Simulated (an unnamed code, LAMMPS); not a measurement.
# Liquid K2CO3 at 1100 K (192 atoms): from LDA to hybrid functionals, part 4 of 4

Wanted: a ladder of functionals for liquid K2CO3 at 1100 K (192 atoms) at one geometry.

unnamed code; Kohn-Sham DFT, PBE, PAW (set soft_2), plane waves.

The cell: 32 C, 96 O and 64 K. The starting topology of bonds comes from the classical model. Sampling is at Γ alone, for a cell whose shortest periodic width is 16 Å.

So far. Step 9 (Functional PBEsol): Forces differ from the reference by 120 meV/Å r.m.s., 5.2 % of their size; the pressure by -1.6 GPa and the gap by +0.024 eV. Step 10 (Functional B3LYP): Forces differ from the reference by 325 meV/Å r.m.s., 14 % of their size; the pressure by -1.2 GPa and the gap by +1.8 eV. It took 4.1 min and 21 cycles; the reference's time can't be set against it, since the two runs asked for unlike analyses.

### Step 12. What the reference run shows

The comparisons rest on this run, so its electronic structure is set out here.

Neighbours are counted within 3.33 Å (O-K), 1.73 Å (O-C).

Length of the force by element and coordination:

| element | coordination | atoms | mean length of the force (eV/Å) | spread | least | most |
| --- | --- | --- | --- | --- | --- | --- |
| C | all | 32 | 4.91 | 2.24 | 1.01 | 11.4 |
| K | all | 64 | 0.608 | 0.344 | 0.0963 | 1.63 |
| K | 3 | 5 | 0.445 | 0.204 | 0.264 | 0.815 |
| K | 4 | 18 | 0.613 | 0.366 | 0.0963 | 1.63 |
| K | 5 | 15 | 0.631 | 0.252 | 0.325 | 1.12 |
| K | 6 | 21 | 0.615 | 0.361 | 0.171 | 1.26 |
| K | 7 | 3 | 0.609 | 0.521 | 0.233 | 1.35 |
| K | 8 | 2 | 0.740 | 0.368 | 0.372 | 1.11 |
| O | all | 96 | 3.67 | 2.95 | 0.511 | 17.8 |
| O | 3 | 13 | 4.11 | 2.66 | 0.511 | 9.20 |
| O | 4 | 41 | 3.87 | 3.71 | 0.587 | 17.8 |
| O | 5 | 34 | 3.50 | 2.07 | 0.562 | 10.3 |
| O | 6 | 8 | 2.67 | 1.64 | 0.996 | 6.36 |

Löwdin charges by element and coordination (they lack the spilled electrons, 0.056 e an atom on average):

| element | coordination | atoms | mean charge (e) | spread | least | most |
| --- | --- | --- | --- | --- | --- | --- |
| C | all | 32 | 0.643 | 0.0207 | 0.581 | 0.685 |
| K | all | 64 | 0.847 | 0.013 | 0.820 | 0.875 |
| K | 3 | 5 | 0.852 | 0.0129 | 0.832 | 0.867 |
| K | 4 | 18 | 0.852 | 0.0114 | 0.833 | 0.875 |
| K | 5 | 15 | 0.843 | 0.0101 | 0.821 | 0.869 |
| K | 6 | 21 | 0.846 | 0.0121 | 0.827 | 0.875 |
| K | 7 | 3 | 0.832 | 0.0109 | 0.820 | 0.846 |
| K | 8 | 2 | 0.846 | 0.0246 | 0.821 | 0.870 |
| O | all | 96 | -0.666 | 0.0422 | -0.750 | -0.553 |
| O | 3 | 13 | -0.652 | 0.0302 | -0.722 | -0.609 |
| O | 4 | 41 | -0.669 | 0.0469 | -0.750 | -0.553 |
| O | 5 | 34 | -0.666 | 0.0398 | -0.744 | -0.568 |
| O | 6 | 8 | -0.679 | 0.0372 | -0.744 | -0.610 |

States in the cell by windows of 1 eV, zero at the Fermi level; the larger projections on atomic orbitals stand beside the total:

| from (eV) | to (eV) | total | O p | K s | C p | K p |
| --- | --- | --- | --- | --- | --- | --- |
| -18 | -17 | 0.2 | 0.0 | 0.0 | 0.1 | 0.0 |
| -17 | -16 | 0.0 | 0.0 | 0.0 | 0.0 | 0.0 |
| -16 | -15 | 12.2 | 0.0 | 0.0 | 0.0 | 12.0 |
| -15 | -14 | 141.6 | 1.1 | 0.4 | 0.3 | 139.6 |
| -14 | -13 | 212.0 | 2.0 | 0.5 | 0.4 | 208.6 |
| -13 | -12 | 18.2 | 0.3 | 0.0 | 0.0 | 17.8 |
| -12 | -10 | 0.0 | 0.0 | 0.0 | 0.0 | 0.0 |
| -10 | -9 | 2.0 | 1.1 | 0.1 | 0.0 | 0.0 |
| -9 | -8 | 43.9 | 24.3 | 1.2 | 0.4 | 0.6 |
| -8 | -7 | 69.5 | 41.2 | 1.0 | 13.9 | 1.0 |
| -7 | -6 | 128.5 | 82.0 | 1.3 | 26.6 | 1.1 |
| -6 | -5 | 12.1 | 7.8 | 0.1 | 2.4 | 0.1 |
| -5 | -4 | 0.0 | 0.0 | 0.0 | 0.0 | 0.0 |
| -4 | -3 | 58.3 | 55.5 | 1.2 | 0.1 | 0.4 |
| -3 | -2 | 161.2 | 154.3 | 2.5 | 0.4 | 0.8 |
| -2 | -1 | 56.5 | 54.8 | 0.4 | 0.1 | 0.1 |
| -1 | 0 | 42.6 | 41.6 | 0.2 | 0.0 | 0.1 |
| 0 | 1 | 1.4 | 1.4 | 0.0 | 0.0 | 0.0 |
| 1 | 2 | 5.6 | 0.5 | 3.7 | 0.4 | 0.0 |
| 2 | 3 | 25.9 | 2.8 | 15.7 | 2.1 | 0.2 |
| 3 | 4 | 53.0 | 6.9 | 22.6 | 6.3 | 0.2 |
| 4 | 5 | 95.5 | 11.3 | 24.4 | 11.7 | 0.2 |

The curve was stored every 0.100 eV, coarse against its broadening of 0.08 eV, so these counts are rough.

With fixed occupations the program's Fermi level is the highest filled level; weight inside the gap is the broadening of levels at its edges.

Between -26 and -18 eV lie 192 more states.

The stored curve holds about 1152 of the 1280 electrons; the rest, give or take the few that broadening carries across the Fermi level, lie in deeper levels below its range.

The levels nearest the highest filled one (over half full), pooled over k-points and spins:

| level less the highest filled one (eV) | occupation |
| --- | --- |
| -0.255 | 2 |
| -0.247 | 2 |
| -0.167 | 2 |
| -0.123 | 2 |
| -0.0468 | 2 |
| 0 | 2 |
| 1.45 | 0 |
| 1.86 | 0 |
| 1.95 | 0 |
| 2.19 | 0 |
| 2.27 | 0 |
| 2.28 | 0 |

Electrostatic potential energy in the ac plane at fractional y = 0.064, with atoms of C and O and K within 0.2 Å of it. With pseudopotentials it is smooth inside the atoms' cores, unlike the true potential.

Ten even steps from '0' (-36 eV) to '9' (8 eV), each cell a mean:
```
99999999999999988888899999988889999987200158
99999999999999999999999999544347899998766789
99876678999877678999999999851001115999999999
98620026899740017999988999987563115999999999
98620026899974114899998999999999999999999999
99876678999998200599999999999999999999999999
99999999999999867999999999999999999999999999
99999999999998999999999999999999999989999999
99999999999865689999999999999842465545899999
99999999998743478999999888899710000048999999
89999999998877789999998766789998852379999998
57899998888999988999998877789999996479999875
03789886568999734899999988999999999999998730
35889876568999989999999999999999999999998753
89999988889999999999999999999999999999999988
99999999999999998656789999887889999887778999
99999999985699985000378998631268899864358999
87788999940169986201478998631268899886678999
51026899976789998877889999877789999999999998
51026897556789999998777899999999999999999998
87788971006999999998525899999999999999999999
99999997569999999998878999988788999999999999
99999999999999887888999999876678899998866789
99999999999999877788899999988788999987300158
```
Columns run along a (15.6 Å; values clipped at the 3rd and 97th percentile), rows up along c (15.6 Å). Atoms in or near the plane, at fractional coordinates: C at (0.32, 0.84), O at (0.35, 0.77), C at (0.78, 0.59), O at (0.71, 0.61), O at (0.19, 0.14), C at (0.67, 0.89), O at (0.74, 0.87), K at (0.91, 0.99), K at (0.42, 0.29), K at (0.11, 0.83).

Valence density in the ac plane at fractional y = 0.064, with atoms of C and O and K within 0.2 Å of it. It is the smooth field of the valence electrons, not physical close to the nuclei.

Ten steps, logarithmic in the rise over the least value, from '0' (0.0 e/Å³) to '9' (6.5 e/Å³), each cell a mean:
```
00000000000000122210000013443321100014788752
00001000011222222210000125676654442111355420
00135532124555544310000124567778886310000000
01478875224667764311111111234567997410000000
01478875212346787531111000001123443100000000
00134532000125799741000000000000000000000000
00011110000013566421000000000000000111100000
00123332100012221100000000000233222344321000
00123442101355531000000000012578755676531000
00012221101467642110000122113689877765321000
10000000001234432111001344322345557753100001
54210112221112455321001244310011246764211245
87410135543113577531000111100000124432101478
75310135553112455321000000000000001100001357
22110012221000111111000111100000000000100112
11100000112110013565421111233320000134432111
11100001357642136888741002467752000246653211
24432102479863125788631002577752000134542111
57875212356542112344321101234321000011110013
57875346765421001123454311000000000000000012
24432358996420001124676432111000001000000001
00000146774210001123444332223321000000011100
00000011221000123321111111235542100001345420
00000000000000234321000001123321000014788752
```
Columns run along a (15.6 Å), rows up along c (15.6 Å). Atoms in or near the plane, at fractional coordinates: C at (0.32, 0.84), O at (0.35, 0.77), C at (0.78, 0.59), O at (0.71, 0.61), O at (0.19, 0.14), C at (0.67, 0.89), O at (0.74, 0.87), K at (0.91, 0.99), K at (0.42, 0.29), K at (0.11, 0.83).

Mean Löwdin charges: C +0.64, K +0.85, O -0.67 e (they miss 0.84 % of the electrons, so they add up to more than the cell's charge). The largest share in the top eV of filled states is O p (99 % of the projected weight), and in the lowest eV of empty states K s (72 % of the projected weight).

### Step 13. Structure statistics

Bonds and neighbours are counted at the geometry of the runs.

Density 1.93 g/cm³, 19.84 Å³ an atom.

g(r), total and by pair (bins of 0.2 Å):

| r (Å) | total | O-O | O-K | O-C | K-K | K-C | C-C |
| --- | --- | --- | --- | --- | --- | --- | --- |
| 1.10 | 0.55 | 0.00 | 0.00 | 3.28 | 0.00 | 0.00 | 0.00 |
| 1.30 | 4.32 | 0.00 | 0.00 | 25.90 | 0.00 | 0.00 | 0.00 |
| 1.50 | 0.00 | 0.00 | 0.00 | 0.00 | 0.00 | 0.00 | 0.00 |
| 1.70 | 0.00 | 0.00 | 0.00 | 0.00 | 0.00 | 0.00 | 0.00 |
| 1.90 | 0.04 | 0.18 | 0.00 | 0.00 | 0.00 | 0.00 | 0.00 |
| 2.10 | 0.79 | 3.17 | 0.00 | 0.00 | 0.00 | 0.00 | 0.00 |
| 2.30 | 0.83 | 3.21 | 0.09 | 0.00 | 0.00 | 0.00 | 0.00 |
| 2.50 | 0.64 | 0.00 | 1.92 | 0.00 | 0.00 | 0.00 | 0.00 |
| 2.70 | 1.04 | 0.00 | 2.96 | 0.00 | 0.10 | 0.41 | 0.00 |
| 2.90 | 1.17 | 0.08 | 2.73 | 0.00 | 0.17 | 2.00 | 0.00 |
| 3.10 | 0.91 | 0.16 | 1.53 | 0.05 | 0.30 | 2.83 | 0.00 |
| 3.30 | 0.89 | 0.36 | 1.07 | 0.00 | 0.88 | 3.10 | 0.00 |
| 3.50 | 0.91 | 0.37 | 1.05 | 0.20 | 1.57 | 2.30 | 0.00 |
| 3.70 | 0.87 | 0.77 | 0.87 | 0.29 | 1.35 | 1.68 | 0.22 |
| 3.90 | 0.89 | 0.87 | 0.85 | 0.35 | 1.47 | 1.56 | 0.00 |
| 4.10 | 0.98 | 0.84 | 0.87 | 0.85 | 1.63 | 1.24 | 0.52 |
| 4.30 | 1.10 | 1.33 | 1.12 | 1.01 | 1.17 | 0.76 | 0.48 |
| 4.50 | 1.04 | 1.04 | 0.97 | 1.61 | 1.02 | 0.47 | 0.74 |
| 4.70 | 1.01 | 1.04 | 0.86 | 1.47 | 1.14 | 0.40 | 1.47 |
| 4.90 | 1.01 | 1.42 | 0.84 | 1.48 | 0.65 | 0.24 | 0.98 |
| 5.10 | 0.96 | 1.17 | 0.63 | 1.44 | 0.94 | 0.48 | 2.06 |
| 5.30 | 1.04 | 1.29 | 0.75 | 1.14 | 1.35 | 0.53 | 2.43 |
| 5.50 | 1.15 | 1.31 | 0.80 | 1.65 | 1.34 | 0.66 | 2.14 |
| 5.70 | 1.10 | 1.29 | 0.90 | 1.50 | 0.89 | 0.73 | 1.64 |
| 5.90 | 1.00 | 1.08 | 0.93 | 1.17 | 0.96 | 0.66 | 1.71 |
| 6.10 | 0.97 | 0.99 | 1.00 | 0.94 | 0.78 | 1.17 | 0.73 |
| 6.30 | 1.13 | 1.17 | 1.09 | 1.17 | 0.93 | 1.17 | 1.78 |
| 6.50 | 1.07 | 0.95 | 1.21 | 1.04 | 0.96 | 1.14 | 0.85 |

Bonds by pair of elements; cutoffs follow the first minimum of g(r), held within bounds set by covalent radii, and pairs that aren't listed don't count as bonded:

| pair A-B | cutoff (Å) | bonds | mean length (Å) | spread (Å) | shortest (Å) | B about A | A about B |
| --- | --- | --- | --- | --- | --- | --- | --- |
| O-K | 3.33 | 325 | 2.86 | 0.228 | 2.38 | 3.38 | 5.08 |
| O-C | 1.73 | 96 | 1.28 | 0.049 | 1.12 | 1 | 3 |

How many atoms have how many bonded neighbours:

| element | mean | 3 | 4 | 5 | 6 | 7 | 8 |
| --- | --- | --- | --- | --- | --- | --- | --- |
| C | 3 | 32 | 0 | 0 | 0 | 0 | 0 |
| K | 5.08 | 5 | 18 | 15 | 21 | 3 | 2 |
| O | 4.38 | 13 | 41 | 34 | 8 | 0 | 0 |

First main peaks of g(r), for some of the pairs, lie near 2.2 Å (O-O), 2.7 Å (O-K), 1.3 Å (O-C) and 3.2 Å (K-C). By these cutoffs all C atoms have 3, 33 % of K atoms have 6 and 43 % of O atoms have 4 bonded neighbours.

The surroundings of O14, which bears the longest force, nearest first, numbered as they follow in the input and with coordinates relative to it.

| atom | x | y | z | distance (Å) | bonds | Löwdin charge (e) | Fx | Fy | Fz (eV/Å) |
| --- | --- | --- | --- | --- | --- | --- | --- | --- | --- |
| O14 | 0.00 | 0.00 | 0.00 | 0.00 | 4 | -0.55 | -16.15 | -2.45 | 7.02 |
| C13 | 1.06 | 0.18 | -0.31 | 1.12 | 3 | 0.68 | 8.93 | 2.44 | -6.60 |
| O15 | 1.74 | -0.88 | -0.52 | 2.01 | 4 | -0.72 | 4.48 | -2.18 | -0.23 |
| O16 | 1.29 | 1.35 | -0.86 | 2.05 | 4 | -0.73 | 2.66 | 1.53 | -0.19 |
| K139 | -0.88 | 2.32 | 0.00 | 2.48 | 3 | 0.84 | -0.50 | 0.61 | 0.23 |
| K136 | -2.89 | -0.04 | 0.57 | 2.94 | 5 | 0.85 | -0.03 | -0.71 | 0.09 |
| K168 | 0.13 | -0.92 | 2.98 | 3.12 | 5 | 0.83 | 0.45 | -0.15 | 0.02 |
| K186 | 0.30 | -0.82 | -3.25 | 3.37 | 6 | 0.88 | -0.93 | 0.36 | 0.58 |
| K149 | -0.85 | -3.49 | -0.45 | 3.62 | 5 | 0.84 | -0.06 | 0.32 | -0.14 |
| O4 | -1.72 | 0.86 | 3.15 | 3.70 | 5 | -0.65 | 5.22 | -3.18 | -2.28 |
| O104 | -2.87 | -2.01 | -1.44 | 3.79 | 5 | -0.71 | -1.39 | -0.65 | -1.38 |

The column of bonds counts only the pairs O-K within 3.33 Å, O-C within 1.73 Å; other neighbours, such as metal atoms beside each other in a compound, aren't counted, and periodic images can show an atom twice.

### Step 14. Results

```json
{
 "free energy per atom": "-838.4190 eV/atom",
 "pressure": "4.014 GPa",
 "r.m.s. force component": "2.318 eV/Å",
 "gap (highest filled to lowest empty level)": "1.448 eV",
 "wall time of the 8 DFT runs": "13 min"
}
```

In words: In order of size, the gap is 1.27 eV (LDA), 1.45 eV (PBE), 1.47 eV (PBEsol), 1.96 eV (r2SCAN), 2.97 eV (HSE06), 3.27 eV (B3LYP) and 3.74 eV (PBE0). Among the changes of functional, dispersion, potentials or spin set against this reference that can be judged, functional PBE0 moves the forces most, by 428 meV/Å r.m.s. (18 %). Left aside here: functional HSE06, support functions (431 meV/Å). The gap changes by +1.52 eV with HSE06.

The highest filled and lowest empty levels differ by 1.45 eV (at Γ alone); a semilocal functional tends to put such gaps too low. In a disordered cell it changes from sample to sample and from frame to frame. Counting bonds as in the table, all C atoms have 3, 33 % of K atoms have 6 and 43 % of O atoms have 4 bonded neighbours.

Caveats: The force components of 2.3 eV/Å r.m.s. reflect the temperature of the frame as well as the gap between the generating potential and DFT. The pressure of 4.0 GPa is that of one thermal frame, in which the classical model's bond lengths enter as well as the volume, without the kinetic term.

Measured cost of this study's runs, whether or not they are used above (K2CO3, 192 atoms), on shared hosts:

| program | run | level | k-mesh | cutoff | hardware | wall time |
| --- | --- | --- | --- | --- | --- | --- |
| unnamed code | SCF and DOS | PBE | 1×1×1 | 420 eV | 1 × NVIDIA H100 80GB HBM3 with 6 threads of AMD EPYC 7R13 (Zen 3) | 6.3 s |
| unnamed code | SCF and DOS | HSE06 | 1×1×1 | 420 eV | 1 × NVIDIA H100 80GB HBM3 with 6 threads of AMD EPYC 7R13 (Zen 3) | 3.9 min |
| unnamed code | SCF and DOS | r2SCAN | 1×1×1 | 500 eV | 1 × NVIDIA H100 80GB HBM3 with 6 threads of AMD EPYC 7R13 (Zen 3) | 9.5 s |
| unnamed code | SCF and DOS | LDA | 1×1×1 | 420 eV | 1 × NVIDIA H100 80GB HBM3 with 6 threads of AMD EPYC 7R13 (Zen 3) | 5.6 s |
| unnamed code | SCF and DOS | HSE06, medium-accuracy support functions | 1×1×1 | 464 eV | 1 × NVIDIA H100 80GB HBM3 with 6 threads of AMD EPYC 7R13 (Zen 3) | 44 s |
| unnamed code | SCF and DOS | PBE0 | 1×1×1 | 420 eV | 1 × NVIDIA H100 80GB HBM3 with 6 threads of AMD EPYC 7R13 (Zen 3) | 4.1 min |
| unnamed code | SCF and DOS | PBEsol | 1×1×1 | 420 eV | 1 × NVIDIA H100 80GB HBM3 with 6 threads of AMD EPYC 7R13 (Zen 3) | 6.3 s |
| unnamed code | SCF and DOS | B3LYP | 1×1×1 | 420 eV | 1 × NVIDIA H100 80GB HBM3 with 6 threads of AMD EPYC 7R13 (Zen 3) | 4.1 min |

[Logs are printed without paths, hosts, clocks, repeated set-up lines and the standing remarks that a program may print on its own settings, such as how far it seeks lower states.]

[Hosts, paths, dates, database ids (printed as entryN), source tags and the programs' standing remarks are cut or masked in the printed files.]
